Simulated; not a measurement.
## AlP monolayer: modes against uniaxial strain along a, the zigzag direction, with the width clamped

Aim: how do the optical modes of AlP monolayer shift and split under this strain?

Main program and level: unnamed code; DFT PBE, scalar-relativistic, plane waves, PAW; PAW set soft_1.

### 1. The starting structure

The cell holds 2 atoms: 1 Al and 1 P. Cell: a = 3.940 Å, b = 3.940 Å, c = 24.400 Å, α = 90.0°, β = 90.0°, γ = 120.0°. Vacuum lies along c. The height across the vacuum is the one that the program set for its solve, not the one typed.

### 2. Bringing the structure to rest

Harmonic phonons are second derivatives at a point where the forces vanish, and they are wanted at zero stress, so atoms and cell are relaxed first. The program lengthens the typed cell of 20.0 Å along the normal to 24.4 Å, as its cut-off of the electrostatics needs, and moves no atom.

The input, input.yaml:

```yaml
crystal:
  lattice:
    - [3.94, 0.0, 0.0]
    - [-1.97, 3.41214, 0.0]
    - [0.0, 0.0, 20.0]
  atoms:
    - { symbol: Al, position: [0.333333, 0.666667, 0.5075] }
    - { symbol: P, position: [0.666667, 0.333333, 0.4925] }
  periodic: [true, true, false]
kpoints:
  mp_grid: { grid: [9, 9, 1] }
hamiltonian:
  xc: pbe
  pseudopotentials: { kind: paw, paw: { folder: soft_1 } }
scf:
  occupations: { method: gaussian, width: 0.02 }
output:
  forces: true
  stress: true
  eigenvalues: true
  write_density: true
  write_potential: true
  elf: true
  volumetric_format: npy
relax:
  adjacent_minimum: "off"
  f_tol: 0.005
  max_steps: 80
  cell: { stress_2d_tol: 0.02 }
```

Run with:

```bash
$ dft run input.yaml --threads 4 --pin off --max-ram 16384MiB --backend cpu --events-out ev --progress --plain --runs-dir out
```

Numbers of over 12 decimals in the logs are rounded to 6 here.

The program printed:

```text
Warning: crystal.periodic: the lattice vector that does not repeat stood 0.000° off the slab's normal, 20.000 Å along it as the deck builds it. The run solves the slab on a vector along the normal, 24.400 Å long, with every atom where it was (on the deck's vector they left 19.70 Å outside them, and the widest stretch free of ions among them is 0.30 Å). A fractional position that the run reports is one of the run's ce [...]
Warning: the atoms were moved onto the symmetric positions of the space group found under crystal.symmetry.tolerance 1.0e-5 (fractional; no operation is sought that the atoms, as they stand in a round, miss by more than twice it, and no atom is moved by as much as it), and the run uses the moved positions. Before a round's move an operation carried an atom to 3.94e-6 Å from where it should land, the largest such dist [...]
crystal.periodic: the lattice vector that does not repeat stood 0.000° off the slab's normal, 20.000 Å along it as the deck builds it. The run solves the slab on a vector along the normal, 24.400 Å long, with every atom where it was (on the deck's vector they left 19.70 Å outside them, and the widest stretch free of ions among them is 0.30 Å). A fractional position that the run reports is one of the run's cell, which [...]
Engine: dft, aarch64-unknown-linux-gnu
Pseudopotentials: kind: paw
Pseudopotential: Al, paw, valence charge 3, recommended cutoff 420 eV (normal), soft_1/Al.paw
Pseudopotential: P, paw, valence charge 5, recommended cutoff 420 eV (normal), soft_1/P.paw
Functional definition: PBE
  parameter kappa = 0.804
  parameter beta = 0.066725
  exchange = pbe_x(kappa = kappa, mu = beta*pi^2/3)
  correlation = pbe_c(beta = beta)
Crystal: 2 atoms, lattice volume = 328.029 Å³
Basis set: ecut = 420 eV, 6513 PW (Γ), exchange–correlation on 54×54×360 points (8 copies of the dense FFT grid, shifted against one another)
Bands: 8, of which v1, the nominal top of the filled ones, is band 4 counted from 1 (3 counted from 0)
Symmetry: 6 space group operations
Space group: P3m1 (ITA 156), of the structure as read, at distance tolerance 6.9e-5 Å
k-points: 12 of 81 (time reversal used)
Non-local potential: Al, projectors of the file, l = 0: 2, l = 1: 2, l = 2: 1
Non-local potential: P, projectors of the file, l = 0: 2, l = 1: 2, l = 2: 1
PAW form: soft (Blöchl's): semilocal exchange-correlation on the pseudo side does not see the compensation charge
PAW one-centre angular grid: Al, 110 points (default); XC on 64 Gauss nodes
PAW one-centre angular grid: P, 110 points (default); XC on 64 Gauss nodes
Initial density: superposition of atomic densities (neutral atoms: chi_scale 0, normalization atom)
Initial wavefunctions: pseudopotential atomic-orbital guess
Functional: x = pbe(κ = 0.804, μ = 0.219515), c = pbe(β = 0.066725)
SCF iter   1: F=—  HF=-1294.063130 eV  |F-HF|=—  |Δ(HF+E_count)|=         —  Δρ=1.89e-2  dr2=2.36e0  ethr=3.10e-3  ⟨swp⟩=13.1  Hψ=1436  notcnv=0
preconditioner: auto → none  [insulator: Δε(μ)=2.750 eV  Ē_g=9.464 eV  σ=0.020 eV  W_gap=1.00  n_scr=10 (ndim 8)  ℏωp=5.8 eV  f_vac=0.745  D(μ)=0.00/eV (n_scr^D=0)  ε∞_Penn≈1.4]
SCF iter   2: F=—  HF=-1293.512735 eV  |F-HF|=—  |Δ(HF+E_count)|=   5.50e-1  Δρ=8.65e-3  dr2=6.30e-1  ethr=3.10e-3  ⟨swp⟩=4.6  Hψ=394  notcnv=0
SCF iter   3: F=—  HF=-1293.434173 eV  |F-HF|=—  |Δ(HF+E_count)|=   7.86e-2  Δρ=4.87e-3  dr2=2.54e-1  ethr=3.10e-3  ⟨swp⟩=4.5  Hψ=425  notcnv=0
SCF iter   4: F=—  HF=-1293.387615 eV  |F-HF|=—  |Δ(HF+E_count)|=   4.66e-2  Δρ=2.50e-3  dr2=3.35e-2  ethr=3.10e-3  ⟨swp⟩=2.6  Hψ=202  notcnv=0
SCF iter   5: F=—  HF=-1293.383698 eV  |F-HF|=—  |Δ(HF+E_count)|=   3.92e-3  Δρ=6.18e-4  dr2=1.60e-3  ethr=4.19e-4  ⟨swp⟩=3.8  Hψ=214  notcnv=0
SCF iter   6: F=—  HF=-1293.383650 eV  |F-HF|=—  |Δ(HF+E_count)|=   4.85e-5  Δρ=1.19e-4  dr2=9.55e-5  ethr=2.00e-5  ⟨swp⟩=3.0  Hψ=223  notcnv=0
SCF iter   7: F=—  HF=-1293.383622 eV  |F-HF|=—  |Δ(HF+E_count)|=   2.73e-5  Δρ=3.15e-5  dr2=1.16e-5  ethr=1.19e-6  ⟨swp⟩=2.4  Hψ=154  notcnv=0
SCF iter   8: F=—  HF=-1293.383622 eV  |F-HF|=—  |Δ(HF+E_count)|=   7.21e-7  Δρ=7.20e-6  dr2=4.05e-7  ethr=1.44e-7  ⟨swp⟩=3.0  Hψ=158  notcnv=0
SCF iter   9: F=-1293.383621 eV  HF=-1293.383621 eV  |F-HF|=5.64e-8  |Δ(HF+E_count)|=   3.37e-8  Δρ=2.35e-6  dr2=6.66e-8  ethr=1.25e-9  ⟨swp⟩=17.4  Hψ=1062  notcnv=0
SCF 1 converged in 9 iterations: F = -1293.383621 eV  dr2 = 6.66e-8
  greatest PAW one-centre occupation: 0.775 electrons in one spin orbital (limit 2), on the P atom at site 1 (counted from 0), in its partial waves of l = 0
relax step   1: F+E_penalty+E_count = -1293.38362144 eV  Δ(F+E_penalty+E_count) = +0.000e0 eV  max|allowed force component| = 1.408e-1 eV/Å  Δτ_max = 0.0000 Å  P = -0.496 N/m  Ω = 328.029 Å³  fix = [c, alpha, beta]  reactions: c -0.000 N/m  (9 SCF iters, dr2 threshold 1.00e-7 eV, accepted)
Crystal: 2 atoms, lattice volume = 326.904 Å³
Initial density: handed on by an earlier stage of this run
Initial wavefunctions: those handed on with the density
iter 1 solved again at ethr=8.53e-6 eV; its pass at ethr=3.10e-3 eV (dr2=6.83e-4 eV) is discarded
SCF iter   1: F=—  HF=-1293.388403 eV  |F-HF|=—  |Δ(HF+E_count)|=         —  Δρ=2.38e-4  dr2=6.46e-4  ethr=8.53e-6  ⟨swp⟩=3.6  Hψ=1161  notcnv=0
preconditioner: auto → none  [insulator: Δε(μ)=2.360 eV  Ē_g=8.767 eV  σ=0.020 eV  W_gap=1.00  n_scr=10 (ndim 8)  ℏωp=5.8 eV  f_vac=0.770  D(μ)=0.00/eV (n_scr^D=0)  ε∞_Penn≈1.4]
SCF iter   2: F=—  HF=-1293.388356 eV  |F-HF|=—  |Δ(HF+E_count)|=   4.63e-5  Δρ=1.52e-4  dr2=4.66e-4  ethr=8.07e-6  ⟨swp⟩=2.9  Hψ=197  notcnv=0
SCF iter   3: F=—  HF=-1293.388269 eV  |F-HF|=—  |Δ(HF+E_count)|=   8.71e-5  Δρ=7.50e-5  dr2=3.56e-5  ethr=5.83e-6  ⟨swp⟩=2.3  Hψ=130  notcnv=0
SCF iter   4: F=—  HF=-1293.388230 eV  |F-HF|=—  |Δ(HF+E_count)|=   3.90e-5  Δρ=3.29e-5  dr2=2.92e-6  ethr=4.46e-7  ⟨swp⟩=2.4  Hψ=149  notcnv=0
SCF iter   5: F=-1293.388232 eV  HF=-1293.388232 eV  |F-HF|=7.44e-8  |Δ(HF+E_count)|=   1.67e-6  Δρ=6.18e-6  dr2=1.25e-7  ethr=2.50e-9  ⟨swp⟩=15.7  Hψ=1128  notcnv=0
SCF 2 converged in 5 iterations: F = -1293.388232 eV  dr2 = 1.25e-7
  greatest PAW one-centre occupation: 0.774 electrons in one spin orbital (limit 2), on the P atom at site 1 (counted from 0), in its partial waves of l = 0
relax step   2: F+E_penalty+E_count = -1293.38823201 eV  Δ(F+E_penalty+E_count) = -4.611e-3 eV  max|allowed force component| = 1.041e-1 eV/Å  Δτ_max = 0.0145 Å  P = -0.238 N/m  Ω = 326.904 Å³  energy of the carried Pulay correction = +1.158e-5 eV  fix = [c, alpha, beta]  reactions: c -0.000 N/m  (5 SCF iters, dr2 threshold 2.00e-7 eV, accepted)
Crystal: 2 atoms, lattice volume = 327.140 Å³
iter 1 solved again at ethr=1.00e-4 eV; its pass at ethr=3.10e-3 eV (dr2=8.03e-3 eV) is discarded
SCF iter   1: F=—  HF=-1293.396621 eV  |F-HF|=—  |Δ(HF+E_count)|=         —  Δρ=6.53e-4  dr2=8.03e-3  ethr=1.00e-4  ⟨swp⟩=2.2  Hψ=1254  notcnv=0
preconditioner: auto → none  [insulator: Δε(μ)=2.351 eV  Ē_g=8.814 eV  σ=0.020 eV  W_gap=1.00  n_scr=10 (ndim 8)  ℏωp=5.8 eV  f_vac=0.771  D(μ)=0.00/eV (n_scr^D=0)  ε∞_Penn≈1.4]
SCF iter   2: F=—  HF=-1293.396809 eV  |F-HF|=—  |Δ(HF+E_count)|=   1.88e-4  Δρ=5.65e-4  dr2=7.41e-3  ethr=1.00e-4  ⟨swp⟩=3.8  Hψ=232  notcnv=0
SCF iter   3: F=—  HF=-1293.395223 eV  |F-HF|=—  |Δ(HF+E_count)|=   1.59e-3  Δρ=2.47e-4  dr2=2.23e-4  ethr=9.26e-5  ⟨swp⟩=2.9  Hψ=192  notcnv=0
SCF iter   4: F=—  HF=-1293.395310 eV  |F-HF|=—  |Δ(HF+E_count)|=   8.69e-5  Δρ=7.00e-5  dr2=1.75e-5  ethr=2.79e-6  ⟨swp⟩=3.2  Hψ=199  notcnv=0
SCF iter   5: F=—  HF=-1293.395271 eV  |F-HF|=—  |Δ(HF+E_count)|=   3.91e-5  Δρ=2.56e-5  dr2=1.93e-6  ethr=2.19e-7  ⟨swp⟩=2.8  Hψ=156  notcnv=0
SCF iter   6: F=—  HF=-1293.395272 eV  |F-HF|=—  |Δ(HF+E_count)|=   9.37e-7  Δρ=6.09e-6  dr2=2.57e-7  ethr=2.41e-8  ⟨swp⟩=3.0  Hψ=168  notcnv=0
SCF iter   7: F=-1293.395272 eV  HF=-1293.395272 eV  |F-HF|=2.26e-9  |Δ(HF+E_count)|=   5.36e-8  Δρ=1.15e-6  dr2=6.12e-9  ethr=2.50e-9  ⟨swp⟩=16.2  Hψ=981  notcnv=0
SCF 3 converged in 7 iterations: F = -1293.395272 eV  dr2 = 6.12e-9
  greatest PAW one-centre occupation: 0.771 electrons in one spin orbital (limit 2), on the P atom at site 1 (counted from 0), in its partial waves of l = 0
relax step   3: F+E_penalty+E_count = -1293.39527154 eV  Δ(F+E_penalty+E_count) = -7.040e-3 eV  max|allowed force component| = 3.879e-2 eV/Å  Δτ_max = 0.0526 Å  P = -0.029 N/m  Ω = 327.140 Å³  energy of the carried Pulay correction = +9.147e-6 eV  fix = [c, alpha, beta]  reactions: c -0.000 N/m  (7 SCF iters, dr2 threshold 2.00e-7 eV, accepted)
[...]
relax step   4: F+E_penalty+E_count = -1293.39779472 eV  Δ(F+E_penalty+E_count) = -2.523e-3 eV  max|allowed force component| = 7.042e-3 eV/Å  Δτ_max = 0.0617 Å  P = -0.016 N/m  Ω = 327.923 Å³  energy of the carried Pulay correction = +1.097e-6 eV  fix = [c, alpha, beta]  reactions: c -0.000 N/m  (8 SCF iters, dr2 threshold 9.41e-8 eV, accepted)
[...]
relax step   5: F+E_penalty+E_count = -1293.39793305 eV  Δ(F+E_penalty+E_count) = -1.383e-4 eV  max|allowed force component| = 1.681e-3 eV/Å  Δτ_max = 0.0159 Å  P = +0.000 N/m  Ω = 327.882 Å³  energy of the carried Pulay correction = +1.519e-6 eV  fix = [c, alpha, beta]  reactions: c +0.000 N/m  (7 SCF iters, dr2 threshold 3.10e-9 eV, accepted)
[...]
relax step   6: F+E_penalty+E_count = -1293.39794154 eV  Δ(F+E_penalty+E_count) = -8.490e-6 eV  max|allowed force component| = 5.981e-5 eV/Å  Δτ_max = 0.0051 Å  P = -0.003 N/m  Ω = 327.908 Å³  energy of the carried Pulay correction = +1.251e-6 eV  fix = [c, alpha, beta]  reactions: c -0.000 N/m  (8 SCF iters, accepted)
Initial wavefunctions: pseudopotential atomic-orbital guess (no wavefunctions were taken with the density)
iter 1 solved again at ethr=4.37e-7 eV; its pass at ethr=3.10e-3 eV (dr2=3.49e-5 eV) is discarded
SCF iter   1: F=—  HF=-1293.397979 eV  |F-HF|=—  |Δ(HF+E_count)|=         —  Δρ=1.13e-6  dr2=3.96e-9  ethr=4.37e-7  ⟨swp⟩=5.2  Hψ=1784  notcnv=0
eigensolver tolerance schedule: the retry pair's looser diagonalisation over-reported the residual by 8817.75 of it (diagonalisation noise at an unbounded share of the residual, at the tolerance the schedule requests for it); recorded, not acted on — ethr = c·dr2/N_el stays at c = 1.0e-1
SCF iter   2: F=—  HF=-1293.397941 eV  |F-HF|=—  |Δ(HF+E_count)|=   3.87e-5  Δρ=7.34e-7  dr2=2.14e-9  ethr=4.95e-11  ⟨swp⟩=5.6  Hψ=283  notcnv=0
SCF iter   3: F=—  HF=-1293.397941 eV  |F-HF|=—  |Δ(HF+E_count)|=  5.34e-10  Δρ=4.58e-7  dr2=7.45e-10  ethr=2.67e-11  ⟨swp⟩=1.0  Hψ=96  notcnv=0
SCF iter   4: F=—  HF=-1293.397941 eV  |F-HF|=—  |Δ(HF+E_count)|=  1.18e-10  Δρ=2.64e-7  dr2=2.03e-10  ethr=9.32e-12  ⟨swp⟩=2.0  Hψ=137  notcnv=0
SCF iter   5: F=—  HF=-1293.397941 eV  |F-HF|=—  |Δ(HF+E_count)|=  3.41e-12  Δρ=2.40e-7  dr2=1.78e-10  ethr=2.54e-12  ⟨swp⟩=1.4  Hψ=107  notcnv=0
SCF iter   6: F=—  HF=-1293.397941 eV  |F-HF|=—  |Δ(HF+E_count)|=  2.71e-11  Δρ=1.59e-7  dr2=8.21e-11  ethr=2.22e-12  ⟨swp⟩=1.8  Hψ=116  notcnv=0
SCF iter   7: F=—  HF=-1293.397941 eV  |F-HF|=—  |Δ(HF+E_count)|=  2.43e-11  Δρ=7.16e-8  dr2=1.45e-11  ethr=1.03e-12  ⟨swp⟩=2.3  Hψ=142  notcnv=0
SCF iter   8: F=—  HF=-1293.397941 eV  |F-HF|=—  |Δ(HF+E_count)|=  2.23e-11  Δρ=4.51e-8  dr2=5.99e-12  ethr=1.00e-12  ⟨swp⟩=1.0  Hψ=96  notcnv=0
SCF iter   9: F=-1293.397941 eV  HF=-1293.397941 eV  |F-HF|=2.05e-12  |Δ(HF+E_count)|=    0.00e0  Δρ=2.21e-8  dr2=1.37e-12  ethr=1.00e-12  ⟨swp⟩=8.6  Hψ=502  notcnv=0
SCF 7 converged in 9 iterations: F = -1293.397941 eV  dr2 = 1.37e-12
relax step   7: F+E_penalty+E_count = -1293.39794051 eV  Δ(F+E_penalty+E_count) = +1.028e-6 eV  max|allowed force component| = 5.954e-5 eV/Å  Δτ_max = 0.0000 Å  P = -0.003 N/m  Ω = 327.908 Å³  fix = [c, alpha, beta]  reactions: c -0.000 N/m  stress off target by 3.41e-3 N/m on what of the cell is left free  SCF on the basis re-selected at this cell (its energy is not comparable with the rows above)  (9 SCF iters)
basis re-selected at this cell: Δ(F+E_penalty+E_count) = +1.028e-6 eV, ΔP = -0.000 N/m vs the last step (what re-selecting the basis moved, of the pressure what is left beyond the Pulay correction that the steps carried, after the strain that the cell walked since its last selection, with what the two solves' SCF thresholds leave and, on support functions, any second-order correction that the steps lacked; it is no m [...]
SCF converged after 9 iterations
Free energy (F): -1293.397941 eV
Harris-Foulkes:  -1293.397941 eV  (|F-HF|=2.05e-12)
Internal energy: -1293.397941 eV  (E = F + TS)
E sigma→0 (E₀):  -1293.397941 eV
Fermi energy:    -4.191773 eV
--- Per-component energies (eV) ---
  E_band       = -76.275626
  E_kinetic    = 89.750921
  E_local      = -2403.991533  (includes V_loc(G=0)·N_el)
  E_nonlocal   = 42.696081
  E_hartree    = 1147.460197
  E_xc         = -109.352327
  E_vxc        = -88.366622  (∫ρ·V_xc dr)
  E_paw        = -1027.733768  (= ΣΔE_a)
  E_vpaw       = -11.284856  (= ΣTr[D̂ρ^β])
  E_aug_tail   = -0.000002  (compensation charges beyond the density's cutoff)
  E_ewald      = 967.772492
  E_smearing   = -0.000000  (= −TS)
  E_closure    = -0.000000  (closes the sum)
  Σ components = -1293.397941   (vs F -1293.397941, Δ=0.00e0)
--- Forces (eV/Å), atoms counted from 1 ---
  atom   1  Al    -0.00000000     0.00000000    -0.00005953
  atom   2  P      0.00000000    -0.00000000     0.00005956
  max |Σ_I F_I| component: 2.62e-8 eV/Å
--- 2D stress c σ (N/m, compression-positive) ---
       -0.003414       0.000000      -0.000000
        0.000000      -0.003414      -0.000000
       -0.000000      -0.000000      -0.000000
  P = ½ c Tr σ = -0.0034 N/m
--- Band table (eV; the first three rows and the last of 12) ---
  k-point 0: bands = ["-15.9338", "-7.2351", "-6.3046", "-6.3046", "-3.0327", "-0.9341", "-0.8066", "-0.8066"]
  k-point 1: bands = ["-15.8245", "-7.1142", "-7.0700", "-6.4577", "-2.4786", "-1.0038 (-1.0038°)", "-0.5936", "-0.3826"]
  k-point 2: bands = ["-15.5146", "-8.4350", "-6.7886", "-6.7643", "-2.3328", "-0.7638 (-0.7638°)", "-0.5320", "0.4997"]
  k-point 11: bands = ["-14.4250", "-10.4062", "-8.8342", "-5.3509", "-2.6973", "0.0503", "0.5105", "0.9617"]
  ° read free of the cell's end (the report's vacuum.weakly_bound_levels)
--- Relaxed structure (6 steps of the walk, 6 accepted, 1 SCFs on fresh bases) ---
  F+E_penalty+E_count = -1293.39794051 eV   max|allowed force component| = 5.954e-5 eV/Å   (the final SCF, on the basis selected at the relaxed cell)
  cell:  # Å, volume = 327.9076 Å³
    - [3.939268, 0, 0]
    - [-1.969634, 3.411506, 0]
    - [0, 0, 24.4]
  atoms:
    - { symbol: Al, position: [0.333333, 0.666667, 0.409844] }
    - { symbol: P, position: [0.666667, 0.333333, 0.409828] }
```

Run time: 8.7 s. Hardware: 4 threads of Arm Neoverse V2, shared host; peak memory 0.51 GiB.

The steps of the relaxation:

```csv
step,energy less that of the first step (eV),largest force component (eV/Å),volume (Å³)
1,0.0000,0.1408,328.03
2,-0.0046,0.1041,326.90
3,-0.0117,0.0388,327.14
4,-0.0142,0.0070,327.92
5,-0.0143,0.0017,327.88
6,-0.0143,0.0001,327.91
7*,-0.0143,0.0001,327.91
```

Relaxation steps marked * repeat the geometry before them on a plane-wave basis chosen anew for their cell, so energy and pressure can jump there.

Forces are held to the 6 operations that the run works with; a distortion that breaks them can't arise in this run.

```csv
cell as run,before,after,change
a (Å),3.940,3.939,-0.0 %
b (Å),3.940,3.939,-0.0 %
```

The atoms that moved most (Å, along periodic axes as changes of fractional coordinates times the final cell, across vacuum about the mean position):

```csv
atom,dx,dy,dz,length
Al1,0.000,0.000,-0.150,0.150
P2,0.000,0.000,0.150,0.150
```

The relaxed structure:

```cif
data_structure
_symmetry_space_group_name_H-M 'P 1'
_symmetry_Int_Tables_number 1
_cell_length_a 3.9393
_cell_length_b 3.9393
_cell_length_c 24.4000
_cell_angle_alpha 90.000
_cell_angle_beta 90.000
_cell_angle_gamma 120.000
_cell_volume 327.91
loop_
_atom_site_label
_atom_site_type_symbol
_atom_site_fract_x
_atom_site_fract_y
_atom_site_fract_z
_atom_site_occupancy
Al1 Al 0.33333 0.66667 0.40984 1
P2 P 0.66667 0.33333 0.40983 1
```

This step gave:

- gap on the k-mesh: 2.318 eV
- area per atom: 6.719 Å²

Electrostatic potential energy in the ab plane at fractional z = 0.410, with atoms of Al and P within 0.2 Å of it. With pseudopotentials it is smooth inside the atoms' cores, unlike the true potential.

Ten even steps from '_' (-53 eV) to '@' (-1 eV), each cell a mean:
```
@@@@@@@@%%########%%@@@@@@@@
@@@@@@%%**********%%@@@@@@@@
@@@@##****%%##****%%@@@@@@@@
@@%%****@@@@@@****%%@@@@@@@@
%%##**%%@@@@%%**##%%%%%%%%%%
%%****%%@@%%**##%%##****##%%
##****####****####==::::==##
%%##******##%%**::______--##
%%%%####%%%%##--________==##
@@@@@@@@@@%%**..______..**%%
@@@@@@@@@@%%++______..++%%@@
@@@@@@@@@@%%++::::--++%%@@@@
@@@@@@@@@@%%##****##%%@@@@@@
@@@@@@@@@@%%%%%%%%%%@@@@@@@@
```
Columns run along a (3.9 Å; values clipped at the 3rd and 97th percentile), rows up along b (3.9 Å). Atoms in or near the plane, at fractional coordinates: Al at (0.33, 0.67), P at (0.67, 0.33).

Valence density in the ab plane at fractional z = 0.410, with atoms of Al and P within 0.2 Å of it. It is the smooth field of the valence electrons, not physical close to the nuclei.

Ten even steps from '0' (0.03 e/Å³) to '9' (0.81 e/Å³), each cell a mean:
```
00012454321000
00112333210000
11111111111000
22210001222111
33200012333333
54200124666666
64211247887798
53212469964798
42112479612697
21112477313764
10012477557642
00012479986421
00012479964200
00012467642100
```
Columns run along a (3.9 Å), rows up along b (3.9 Å). Atoms in or near the plane, at fractional coordinates: Al at (0.33, 0.67), P at (0.67, 0.33).

ELF in the ab plane at fractional z = 0.410, with atoms of Al and P within 0.2 Å of it. It is the smooth field of the valence electrons, not physical close to the nuclei.

Values, 14 rows by 14 columns, each cell a mean:
```
0.04 0.07 0.18 0.40 0.68 0.85 0.90 0.90 0.83 0.63 0.35 0.15 0.06 0.03
0.10 0.14 0.23 0.36 0.53 0.66 0.69 0.65 0.54 0.37 0.22 0.14 0.09 0.08
0.30 0.33 0.30 0.21 0.15 0.15 0.14 0.17 0.25 0.33 0.33 0.29 0.26 0.26
0.59 0.60 0.38 0.10 0.11 0.22 0.05 0.16 0.45 0.60 0.58 0.52 0.48 0.52
0.81 0.81 0.46 0.07 0.39 0.36 0.13 0.56 0.79 0.80 0.73 0.66 0.66 0.73
0.91 0.89 0.51 0.07 0.08 0.15 0.57 0.90 0.90 0.85 0.74 0.69 0.78 0.86
0.93 0.89 0.50 0.09 0.12 0.55 0.87 0.93 0.91 0.78 0.53 0.57 0.82 0.91
0.91 0.81 0.43 0.22 0.50 0.86 0.92 0.90 0.74 0.28 0.08 0.37 0.83 0.91
0.83 0.65 0.35 0.36 0.66 0.85 0.88 0.75 0.31 0.03 0.02 0.35 0.82 0.88
0.61 0.38 0.25 0.40 0.65 0.78 0.77 0.41 0.06 0.02 0.09 0.49 0.77 0.77
0.33 0.17 0.18 0.37 0.58 0.70 0.67 0.40 0.21 0.23 0.42 0.65 0.67 0.57
0.12 0.08 0.14 0.33 0.54 0.69 0.75 0.74 0.72 0.72 0.72 0.66 0.50 0.31
0.04 0.04 0.13 0.33 0.58 0.77 0.86 0.91 0.90 0.85 0.74 0.53 0.28 0.11
0.02 0.04 0.14 0.36 0.65 0.84 0.91 0.93 0.91 0.82 0.62 0.34 0.12 0.04
```
Columns run along a (3.9 Å), rows up along b (3.9 Å). Atoms in or near the plane, at fractional coordinates: Al at (0.33, 0.67), P at (0.67, 0.33).

[end of part 1 of 3]

[Logs are printed without paths, hosts, clocks, repeated set-up lines and the standing remarks that a program may print on its own settings, such as how far it seeks lower states.]

[Hosts, paths, dates, database ids (printed as entryN), source tags and the programs' standing remarks are cut or masked in the printed files.]
